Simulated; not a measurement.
# Simulated STM of W(100)-p(2x2)-Gd surface alloy

Aim: Tersoff-Hamann images and vacuum spectra of W(100)-p(2x2)-Gd surface alloy.

Main program and level: unnamed code; plane-wave DFT, LDA, built-in PAW, in the first sound run; inputs show where later runs differ.

Most raw output is cut from this account.

### Step 1. Starting point

The cell holds 20 atoms: 19 W and 1 Gd. Its edges and angles: a = 6.320 Å, b = 6.320 Å, c = 24.164 Å, α = 90.0°, β = 90.0°, γ = 90.0°. Vacuum lies along c.

### Step 2. Relaxing the slab

The structure is relaxed first, because levels and dipoles at a surface follow the positions of the outer atoms.

input.yaml

```yaml
crystal:
  lattice:
    - [6.32, 0.0, 0.0]
    - [0.0, 6.32, 0.0]
    - [0.0, 0.0, 24.164]
  atoms:
    - { symbol: W, position: [0.0, 0.0, 0.3517629532] }
    - { symbol: W, position: [0.0, 0.5, 0.3517629532] }
    - { symbol: W, position: [0.5, 0.0, 0.3517629532] }
    - { symbol: W, position: [0.5, 0.5, 0.3517629532] }
    - { symbol: W, position: [0.25, 0.25, 0.4171494786] }
    - { symbol: W, position: [0.25, 0.75, 0.4171494786] }
    - { symbol: W, position: [0.75, 0.25, 0.4171494786] }
    - { symbol: W, position: [0.75, 0.75, 0.4171494786] }
    - { symbol: W, position: [0.0, 0.0, 0.482536004] }
    - { symbol: W, position: [0.0, 0.5, 0.482536004] }
    - { symbol: W, position: [0.5, 0.0, 0.482536004] }
    - { symbol: W, position: [0.5, 0.5, 0.482536004] }
    - { symbol: W, position: [0.25, 0.25, 0.5479225294] }
    - { symbol: W, position: [0.25, 0.75, 0.5479225294] }
    - { symbol: W, position: [0.75, 0.25, 0.5479225294] }
    - { symbol: W, position: [0.75, 0.75, 0.5479225294] }
    - { symbol: W, position: [0.0, 0.0, 0.6133090548] }
    - { symbol: W, position: [0.0, 0.5, 0.6133090548] }
    - { symbol: W, position: [0.5, 0.0, 0.6133090548] }
    - { symbol: Gd, position: [0.5, 0.5, 0.6482370468], spin: 7.0 }
magnetization:
  spin_polarized: true
kpoints:
  mp_grid: { grid: [5, 5, 1] }
hamiltonian:
  xc: lda
scf:
  occupations: { method: fermi_dirac, width: 0.1 }
  convergence: { dr2_threshold: 1.0e-08 }
efield:
  axis: 3
  dipole_correction: true
  ramp_position: 0.97
  ramp_width: 0.06
relax:
  f_tol: 0.015
  max_steps: 90
  constraints: [{ sites: [0, 1, 2, 3, 4, 5, 6, 7] }]
output:
  write_potential: true
  write_density: true
  volumetric_format: npy
```

Started as:

```bash
> dft run input.yaml --threads 4 --pin off --max-ram 12288MiB --backend cpu --events-out ev --progress --plain --runs-dir out
```

Elapsed: 4.7 min, on 4 threads of AMD EPYC 9R14 (Zen 4), shared host; peak memory 3.8 GiB; 18 min of CPU time.

Relaxation path:

```
step  energy less that of the first step (eV)  largest force component (eV/Å)
   1                                   0.0000                          2.6894
   2                                  -0.9236                          0.8700
   3                                  -1.1772                          0.2009
   4                                  -1.1871                          0.0600
   5                                  -1.1886                          0.0122
```

The run keeps the 8 symmetry operations that it works with, so distortions that break them were not tested.

The atoms that moved most (Å):

```
atom      dx      dy      dz  length
Gd20   0.000   0.000  -0.344   0.344
 W18   0.000   0.000  -0.284   0.284
 W19   0.000   0.000  -0.284   0.284
 W17   0.000   0.000  -0.252   0.252
 W11   0.000   0.000  -0.067   0.067
 W10   0.000   0.000  -0.067   0.067
  W9   0.000   0.000  -0.039   0.039
 W13  -0.003  -0.003  -0.034   0.034
```

Numbers from this step:

* energy at zero smearing: -201573.5310 eV
* total moment: 7.247 μB
* work function, upper face: 3.655 eV
* work function, lower face: 4.522 eV
* dipole along the normal: 0.1914 e·Å
* step between the vacuum levels: -0.8670 eV

Site moment by atom:

```
atom  site moment (μB)
  W1             -0.01
  W2              0.00
  W3              0.00
  W4              0.00
  W5              0.00
  W6              0.00
  W7              0.00
  W8              0.00
  W9              0.00
 W10              0.00
 W11              0.00
 W12             -0.01
 W13              0.00
 W14              0.00
 W15              0.00
 W16              0.00
 W17             -0.01
 W18              0.03
 W19              0.03
Gd20              6.98
```

The relaxation took 5 steps and lowered the energy by 1.2 eV; the largest force on the free atoms ends at 0.012 eV/Å.

The work function of the upper face is 3.66 eV.

### Step 3. Band densities for the images

This step: plane-wave DFT, LDA, built-in PAW; Tersoff-Hamann images.

In the Tersoff-Hamann model the current follows the density of the states between the Fermi level and the bias, at the tip's place. That density is a faint tail, so the mesh is dense, empty bands are added and converged tightly, and narrow windows give the spectrum.

input.yaml

```yaml
crystal:
  lattice:
    - [6.32, 0.0, 0.0]
    - [0.0, 6.32, 0.0]
    - [0.0, 0.0, 24.164]
  atoms:
    - { symbol: W, position: [0.0, 0.0, 0.3517629532] }
    - { symbol: W, position: [0.0, 0.5, 0.3517629532] }
    - { symbol: W, position: [0.5, 0.0, 0.3517629532] }
    - { symbol: W, position: [0.5, 0.5, 0.3517629532] }
    - { symbol: W, position: [0.25, 0.25, 0.4171494786] }
    - { symbol: W, position: [0.25, 0.75, 0.4171494786] }
    - { symbol: W, position: [0.75, 0.25, 0.4171494786] }
    - { symbol: W, position: [0.75, 0.75, 0.4171494786] }
    - { symbol: W, position: [0.0, 0.0, 0.4809194595] }
    - { symbol: W, position: [0.0, 0.5, 0.47976446] }
    - { symbol: W, position: [0.5, 0.0, 0.47976446] }
    - { symbol: W, position: [0.5, 0.5, 0.4817955073] }
    - { symbol: W, position: [0.2495548831, 0.2495548831, 0.5465095911] }
    - { symbol: W, position: [0.2495548831, 0.7504451169, 0.5465095911] }
    - { symbol: W, position: [0.7504451169, 0.2495548831, 0.5465095911] }
    - { symbol: W, position: [0.7504451169, 0.7504451169, 0.5465095911] }
    - { symbol: W, position: [0.0, 0.0, 0.6028874941] }
    - { symbol: W, position: [0.0, 0.5, 0.6015555309] }
    - { symbol: W, position: [0.5, 0.0, 0.6015555309] }
    - { symbol: Gd, position: [0.5, 0.5, 0.6339831117], spin: 7.0 }
magnetization:
  spin_polarized: true
kpoints:
  mp_grid: { grid: [10, 10, 1] }
hamiltonian:
  xc: lda
scf:
  occupations: { method: fermi_dirac, width: 0.05 }
  convergence: { dr2_threshold: 1.0e-09 }
  n_extra_bands: 38
efield:
  axis: 3
  dipole_correction: true
  ramp_position: 0.97
  ramp_width: 0.06
output:
  band_densities:
    - { e_range: [-0.05, 0] }
    - { e_range: [-0.4, 0] }
    - { e_range: [-1.2, 0] }
    - { e_range: [0, 0.05] }
    - { e_range: [0, 0.4] }
    - { e_range: [0, 1.2] }
    - { e_range: [-2.0, -1.8] }
    - { e_range: [-1.8, -1.6] }
    - { e_range: [-1.6, -1.4] }
    - { e_range: [-1.4, -1.2] }
    - { e_range: [-1.2, -1.0] }
    - { e_range: [-1.0, -0.8] }
    - { e_range: [-0.8, -0.6] }
    - { e_range: [-0.6, -0.4] }
    - { e_range: [-0.4, -0.2] }
    - { e_range: [-0.2, 0.0] }
    - { e_range: [0.0, 0.2] }
    - { e_range: [0.2, 0.4] }
    - { e_range: [0.4, 0.6] }
    - { e_range: [0.6, 0.8] }
    - { e_range: [0.8, 1.0] }
    - { e_range: [1.0, 1.2] }
    - { e_range: [1.2, 1.4] }
    - { e_range: [1.4, 1.6] }
    - { e_range: [1.6, 1.8] }
    - { e_range: [1.8, 2.0] }
  band_residual_tolerance: 0.0001
  dos: { projected: true, e_range: [-5, 4] }
  write_potential: true
  write_density: true
  volumetric_format: npy
```

Elapsed: 9.4 min, on 4 threads; peak memory 8.4 GiB; 37 min of CPU time.

This step gave:

```yaml
energy_at_zero_smearing: -201573.5699 eV
total_moment: 7.312 μB
work_function_upper_face: 3.665 eV
work_function_lower_face: 4.527 eV
dipole_along_the_normal: 0.1903 e·Å
decay_constant_at_minus_0p05_v: 1.032 Å⁻¹
decay_constant_at_minus_0p4_v: 0.9753 Å⁻¹
decay_constant_at_minus_1p2_v: 1.006 Å⁻¹
decay_constant_at_plus_0p05_v: 1.014 Å⁻¹
decay_constant_at_plus_0p4_v: 0.9812 Å⁻¹
decay_constant_at_plus_1p2_v: 0.9381 Å⁻¹
step_between_the_vacuum_levels: -0.8622 eV
```

Tip height over the top atom over a1 and a2. Constant current at the density 6.117e-05 e/Å^3, sample bias +0.05 V, tip polarisation 0.4 along the up spin.

Ten even steps from '_' (2.03 Å) to '@' (2.70 Å):
```
....::--==++**##%%@@@@@@@@@@@@%%##**++==::::..
::::::--==++**##%%@@@@@@@@@@%%%%##**++==--::::
::----====++**##%%@@@@@@@@@@%%%%##**++==----::
========++++**##%%%%@@@@@@%%%%##****++========
++++++++++++**####%%%%%%%%%%%%##****++++++++++
****************####%%%%%%######**************
########************########************######
%%%%%%######**********************######%%%%%%
@@@@%%%%%%####**++++========++****##%%%%%%%%@@
@@@@@@@@%%%%##**++==--::::--==**####%%%%@@@@@@
@@@@@@@@@@%%##**++--..__..::==**##%%%%@@@@@@@@
@@@@@@@@@@%%##**++--..____::==**##%%%%@@@@@@@@
@@@@@@@@%%%%##**++==::....--==**##%%%%@@@@@@@@
@@@@@@%%%%%%##**++====----==++****##%%%%@@@@@@
%%%%%%%%######****++++++++++++****####%%%%%%%%
##########**************************##########
****************##############****************
++++++++++******##%%%%%%%%%%####****++++++++++
======++++++**####%%%%@@@@%%%%##****++++======
------==++++**##%%%%@@@@@@@@%%####**++====----
::::----==++**##%%@@@@@@@@@@%%%%##**++==--::::
....::--==++**##%%@@@@@@@@@@@@%%##**++==--::..
....::--==++**##%%@@@@@@@@@@@@%%##**++==::::..
```
Columns: a1 from 0 to 0.978; rows upwards: a2 from 0 to 0.978.

Tip height over the top atom over a1 and a2. Constant current at the density 1.717e-04 e/Å^3, sample bias +1.2 V, tip polarisation 0.4 along the up spin.

Ten even steps from '0' (3.76 Å) to '9' (4.13 Å):
```
00012356899999876431100
00012456889999876432100
01123456789999876432111
12223456789998876543221
33334556788888776544333
44445566778887766555444
66666666777777766666666
77777766666666666677777
88887776666666667778888
99988877665555667788999
99998877655555667889999
99999877655555667889999
99998877655555667889999
99888777665556667788889
88777776666666667777788
66666666677777666666666
55555566777777766655555
33444556778888776554443
22233456788988776543322
11123456789998876432211
00112456789999876432100
00012356899999876432100
00012356899999876431000
```
Columns: a1 from 0 to 0.978; rows upwards: a2 from 0 to 0.978.

Tip height over the top atom over a1 and a2. Constant current at the density 2.796e-06 e/Å^3, sample bias -0.05 V, tip polarisation 0.4 along the up spin.

Ten even steps from '0' (3.86 Å) to '9' (4.05 Å):
```
00123467899999886542100
00123567899999887543210
11234567899999987653221
23345678899999987654332
44456678899999987765544
55666778889999888776655
67777888888888888877776
88888888877777788888888
88999888776666778899988
99999988765556678999999
99999988755445678999999
99999988654445678999999
99999988765455678999999
99999988766556778899999
88888888777677788888888
77778888888888888888777
66677788888888888777666
45556778899999888766554
33445678899999987665433
22234577899999987654322
11124567899999987643211
00123567899999887543100
00123467899999886542100
```
Columns: a1 from 0 to 0.978; rows upwards: a2 from 0 to 0.978.

Tip height over the top atom over a1 and a2. Constant current at the density 8.385e-05 e/Å^3, sample bias -1.2 V, tip polarisation 0.4 along the up spin.

Values in Å, 12 rows by 16 columns, each cell a mean:
```
3.85 3.86 3.88 3.91 3.94 3.97 3.99 4.00 4.01 4.00 3.98 3.95 3.92 3.89 3.87 3.86
3.88 3.89 3.91 3.93 3.96 3.99 4.01 4.02 4.02 4.01 4.00 3.97 3.94 3.92 3.89 3.88
3.92 3.92 3.94 3.97 3.99 4.02 4.03 4.05 4.05 4.04 4.02 4.00 3.97 3.95 3.93 3.92
3.96 3.96 3.98 4.00 4.02 4.04 4.06 4.07 4.07 4.06 4.05 4.03 4.01 3.99 3.97 3.96
3.99 3.99 4.01 4.03 4.05 4.07 4.08 4.09 4.09 4.08 4.07 4.05 4.03 4.01 4.00 3.99
4.00 4.01 4.02 4.04 4.06 4.08 4.09 4.10 4.10 4.09 4.08 4.07 4.05 4.03 4.01 4.00
4.00 4.01 4.02 4.04 4.06 4.08 4.09 4.09 4.09 4.09 4.08 4.07 4.05 4.03 4.01 4.00
3.98 3.99 4.00 4.02 4.04 4.06 4.07 4.08 4.08 4.08 4.07 4.05 4.03 4.01 3.99 3.98
3.95 3.95 3.97 3.99 4.01 4.04 4.05 4.06 4.07 4.06 4.04 4.02 4.00 3.98 3.96 3.95
3.91 3.91 3.93 3.96 3.98 4.01 4.03 4.04 4.04 4.03 4.02 3.99 3.97 3.94 3.92 3.91
3.87 3.88 3.90 3.93 3.95 3.98 4.00 4.01 4.02 4.01 3.99 3.96 3.94 3.91 3.88 3.87
3.85 3.86 3.88 3.91 3.94 3.97 3.99 4.00 4.00 3.99 3.98 3.95 3.92 3.89 3.87 3.85
```
Columns: a1 from 0 to 0.978; rows upwards: a2 from 0 to 0.978.

Density over a1 and a2. Constant height 4 Å over the top atom, sample bias +0.4 V.

Ten even steps from '_' (2.43 × 1e-5 e/Å³) to '@' (4.81 × 1e-5 e/Å³):
```
==++++++++**####%%@@@@@@@@@@@@%%##****++++++==
++++++++****####%%@@@@@@@@@@%%%%##****++++++++
++++++++****####%%%%@@@@@@%%%%####****++++++++
++++++++******######%%%%%%%%####********++++++
******************##########******************
**********************************************
########****++++++==========++++++******######
%%%%%%####**++====------------==++****####%%%%
@@%%%%%%##**++==--::::....::----++****##%%%%@@
@@@@@@%%##**++==::....____..::--==**##%%%%@@@@
@@@@@@%%##**++--::..________..--==**##%%@@@@@@
@@@@@@%%##**++--::..________..--==**##%%@@@@@@
@@@@@@%%##**++--::..______..::--==**##%%@@@@@@
@@@@%%%%##**++==--::........::--==**####%%@@@@
%%%%%%####**++==----::::::::--==++****##%%%%%%
########****++++====------======++****########
######********++++++++++++++++++++******######
**********************************************
++++************################************++
++++++++******####%%%%%%%%%%%%####****++++++++
++++++++****####%%%%@@@@@@@@%%%%##****++++++++
==++++++++**####%%@@@@@@@@@@%%%%##****++++++++
====++++++**####%%@@@@@@@@@@@@%%##****++++++==
```
Columns: a1 from 0 to 0.978; rows upwards: a2 from 0 to 0.978.

Local density of states 4 A over the top atom against energy, zero at the Fermi level; values in e/(Å³ eV):

```
energy (eV)  mean over the cell  over Gd (atom 20)  over W (atom 17)
      -1.90              4.3e-6             4.0e-6            3.3e-6
      -1.70              5.9e-6             4.2e-6            7.0e-6
      -1.50              8.4e-6             6.2e-6            1.0e-5
      -1.30              1.6e-5             2.8e-5            1.3e-5
      -1.10              2.1e-5             3.4e-5            1.7e-5
      -0.90              1.7e-5             3.0e-5            1.0e-5
      -0.70              4.2e-5             5.5e-5            3.1e-5
      -0.50              9.5e-5             1.1e-4            7.4e-5
      -0.30              1.1e-4             1.2e-4            8.5e-5
      -0.10              1.3e-4             1.5e-4            9.7e-5
      -0.03              5.7e-5             4.5e-5            4.9e-5
       0.03              5.4e-5             4.0e-5            3.4e-5
       0.10              4.7e-5             4.3e-5            2.9e-5
       0.30              1.5e-4             7.9e-5            1.5e-4
       0.50              1.7e-4             1.2e-4            1.4e-4
       0.70              1.9e-4             1.9e-4            1.2e-4
       0.90              1.6e-4             1.7e-4            6.5e-5
       1.10              1.6e-4             1.9e-4            6.2e-5
       1.30              2.8e-4             5.3e-4            1.3e-4
       1.50              3.0e-4             7.1e-4            1.1e-4
       1.70              5.6e-4            0.00176            1.3e-4
       1.90              5.5e-4            0.00147            2.6e-4
```

Table of spin polarisation of the vacuum states at 4 A by energy, zero at the Fermi level:

```
energy (eV)  mean over the cell  over Gd (atom 20)  over W (atom 17)
      -1.90               0.162              0.232            0.0880
      -1.70             -0.0161              0.113           -0.0466
      -1.50              0.0654              0.118            0.0210
      -1.30               0.129              0.144            0.0778
      -1.10              0.0241             0.0762           -0.0428
      -0.90              0.0500            0.00883             0.153
      -0.70               0.289              0.276             0.303
      -0.50              0.0284            -0.0134            0.0219
      -0.30              -0.295             -0.262            -0.300
      -0.10               0.196              0.318             0.114
      -0.03             -0.0483              0.299            -0.351
       0.03               0.465              0.381             0.307
       0.10               0.163              0.105            0.0689
       0.30               0.206              0.372            0.0637
       0.50               0.207              0.363             0.187
       0.70              -0.175            -0.0888            -0.636
       0.90              -0.192             -0.339          -0.00667
       1.10              -0.296             -0.183            -0.176
       1.30               0.202              0.308             0.212
       1.50               0.231              0.408           -0.0745
       1.70               0.561              0.663             0.314
       1.90               0.533              0.589             0.654
```

States from 0 to 0.4 eV. Table of planar mean of the window's density by height over the top atom:

```
height over the top atom (Å)  planar mean of the window's density (e/Å³)
                        1.50                                     0.00353
                        1.75                                     0.00237
                        2.00                                     0.00157
                        2.25                                     0.00103
                        2.50                                      6.7e-4
                        2.75                                      4.2e-4
                        3.00                                      2.7e-4
                        3.25                                      1.7e-4
                        3.50                                      1.0e-4
                        3.75                                      6.4e-5
                        4.00                                      3.9e-5
                        4.25                                      2.4e-5
                        4.50                                      1.5e-5
                        4.75                                      8.8e-6
                        5.00                                      5.3e-6
                        5.25                                      3.2e-6
                        5.50                                      1.9e-6
                        5.75                                      1.1e-6
                        6.00                                      6.9e-7
                        6.25                                      4.1e-7
                        6.50                                      2.4e-7
                        6.75                                      1.5e-7
                        7.00                                      8.6e-8
```

Projected DOS per atom over height of the atomic layer and energy from the Fermi level. Layers: W4 W4 W4 W4 W3 Gd from below.

Values in states/eV, 22 rows by 6 columns, each cell a mean:
```
 0.5  0.9  1.5  1.0  0.9  1.6
 0.6  1.0  1.1  1.2  0.8  2.1
 1.3  1.2  1.3  1.3  1.0  2.1
 2.1  1.2  1.2  1.0  1.1  1.6
 1.6  0.8  1.0  0.8  1.1  1.6
 1.2  0.5  0.8  0.5  1.2  4.2
 1.3  0.4  0.5  0.4  1.2 15.9
 1.9  0.5  0.5  0.5  1.5  1.6
 2.3  0.5  0.6  0.5  1.7  1.4
 1.7  0.7  0.3  0.6  1.0  0.9
 0.9  0.6  0.4  0.6  0.9  0.8
 1.2  0.7  0.8  0.8  1.1  0.9
 1.3  0.9  1.1  1.0  1.5  0.6
 1.3  1.0  1.1  1.1  1.6  0.6
 1.5  1.2  1.1  1.2  1.5  0.5
 1.0  1.3  0.9  1.1  0.9  0.3
 1.0  1.8  1.5  1.7  1.2  0.4
 0.4  0.7  0.8  1.0  0.7  0.6
 0.6  1.2  0.9  1.3  1.1  1.0
 1.2  1.4  1.2  1.0  0.8  1.0
 0.6  0.7  0.8  0.7  0.8 18.5
 0.3  0.7  1.0  0.8  0.4  0.2
```
Columns: height of the atomic layer (Å) from 8.5 to 15.3 (not evenly spaced); rows upwards: energy from the Fermi level (eV) from -4.97 to 2.73.

Spin density in the ca plane at fractional y = 0.500, with atoms of W and Gd within 0.2 Å of it.

Ten even steps from '0' (0 e/Å³) to '9' (12 e/Å³), each cell a mean:
```
00000000000000000000000000000000000000000000
00000000000000000000000000000000000000000000
00000000000000000000000000000000000000000000
00000000000000000000000000000000000000000000
00000000000000000000000000000000000000000000
00000000000000000000000000000000000000000000
00000000000000000000000110000000000000000000
00000000000000000000002751000000000000000000
00000000000000000000003971000000000000000000
00000000000000000000001320000000000000000000
00000000000000000000000000000000000000000000
00000000000000000000000000000000000000000000
00000000000000000000000000000000000000000000
00000000000000000000000000000000000000000000
00000000000000000000000000000000000000000000
00000000000000000000000000000000000000000000
00000000000000000000000000000000000000000000
```
Columns run along c (16.0 Å, from fractional 0.29 to 0.95 of the cell), rows up along a (6.3 Å). Atoms in or near the plane, at fractional coordinates: W at (0.35, 0.00), W at (0.35, 0.50), W at (0.48, 0.00), W at (0.48, 0.50), W at (0.60, 0.00), Gd at (0.63, 0.50).

[end of part 1 of 2]

[Logs are printed without paths, hosts, clocks, repeated set-up lines and the standing remarks that a program may print on its own settings, such as how far it seeks lower states.]

[Hosts, paths, dates, database ids (printed as entryN), source tags and the programs' standing remarks are cut or masked in the printed files.]
